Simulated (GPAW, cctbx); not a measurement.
# Reading charge transfer from structure factors

ZnSiAs2, I-42d (no. 122), a = 5.6711 Å, b = 5.6711 Å, c = 11.0382 Å, α = 90.00°, β = 90.00°, γ = 90.00°.

```
atom  mult.       x    y    z
 As1      8  0.7374  1/4  1/8
 Zn1      4       0  1/2  1/4
 Si1      4     1/2    0  1/4
```

The structure was built from the chalcopyrite structure type, with a starting volume within about 10 % of a database entry's, and then relaxed; it need not be the stable form.

Absolute values of the static structure factors of the conventional cell from DFT (PBE, GPAW) against free spherical atoms, in electrons:

| hkl | d (Å) | free atoms | crystal |
| --- | --- | --- | --- |
| 101 | 5.044 | 35.08 | 34.86 |
| 112 | 3.244 | 268.06 | 269.19 |
| 103 | 3.087 | 51.60 | 51.53 |
| 200 | 2.836 | 75.13 | 75.88 |
| 004 | 2.760 | 76.03 | 76.68 |
| 202 | 2.522 | 1.31 | 1.26 |
| 211 | 2.472 | 51.84 | 51.59 |
| 213 | 2.088 | 34.69 | 34.43 |
| 105 | 2.057 | 46.35 | 46.03 |
| 220 | 2.005 | 317.71 | 316.85 |

**Question.** Which way does charge move, and which reflections show it best?

Project each element's phase sum on the total phase. |F| rises if density moves to atoms that scatter in phase and falls if it moves to atoms that scatter against it; the rule is for low angles, since changes of shape take over beyond. Where all elements are in phase the terms compete, and the compactness of the donor's and the acceptor's density matters too.

| hkl | As in phase | Zn in phase | Si in phase | change (e) | (%) |
| --- | --- | --- | --- | --- | --- |
| 101 | -0.3 | +2.8 | -2.8 | -0.23 | -0.6 |
| 112 | +6.7 | +2.2 | +2.2 | +1.13 | +0.4 |
| 103 | +0.3 | +2.8 | -2.8 | -0.07 | -0.1 |
| 200 | +8.0 | -4.0 | -4.0 | +0.76 | +1.0 |
| 004 | +8.0 | -4.0 | -4.0 | +0.65 | +0.9 |
| 202 | 0.0 | 0.0 | 0.0 | -0.05 | -3.5 |
| 211 | +0.5 | +2.7 | -2.7 | -0.26 | -0.5 |
| 213 | 0.0 | +2.5 | -2.5 | -0.26 | -0.8 |

Low-angle reflections that set elements apart and change by more than 0.05 e: 101, 103, 200, 004, 211 and 213 (202 hardly moves and tells little). The signs fit a gain of density on As and a loss on Zn and Si. The best witness is 200, +1.0 %, where As enters with +8.0. The real-space density agrees: Voronoi charges As -0.13, Zn +0.18, Si +0.09 e. The shortest bond, As–Si, has Δρ = +0.16 e/Å³ at its midpoint, a covalent bond charge.

What the underlying runs cost (ZnSiAs2), on shared hosts:

| program | run | level | atoms | k-mesh | cutoff | hardware | wall time |
| --- | --- | --- | --- | --- | --- | --- | --- |
| GPAW | relaxation | PBE | 8 | 3×3×3 | 570 eV | 4 MPI ranks of Arm Neoverse V2 | 100 s |
| GPAW | SCF and density | PBE | 8 | 4×4×4 | 450 eV | 4 MPI ranks of Arm Neoverse V2 | 20 s |
| cctbx | structure factors | – | – | – | – | 1 thread of Arm Neoverse V2 | 0.28 s |

Each time is that of one step. Some steps read the files of earlier runs, which need not all be listed here.

[Outputs are excerpts: Python notices, other lines and further rows are left out; steps that failed or that the build refused (PBEsol, TPSS) are not shown.]

[Logs are printed without paths, hosts, clocks, repeated set-up lines and the standing remarks that a program may print on its own settings, such as how far it seeks lower states.]
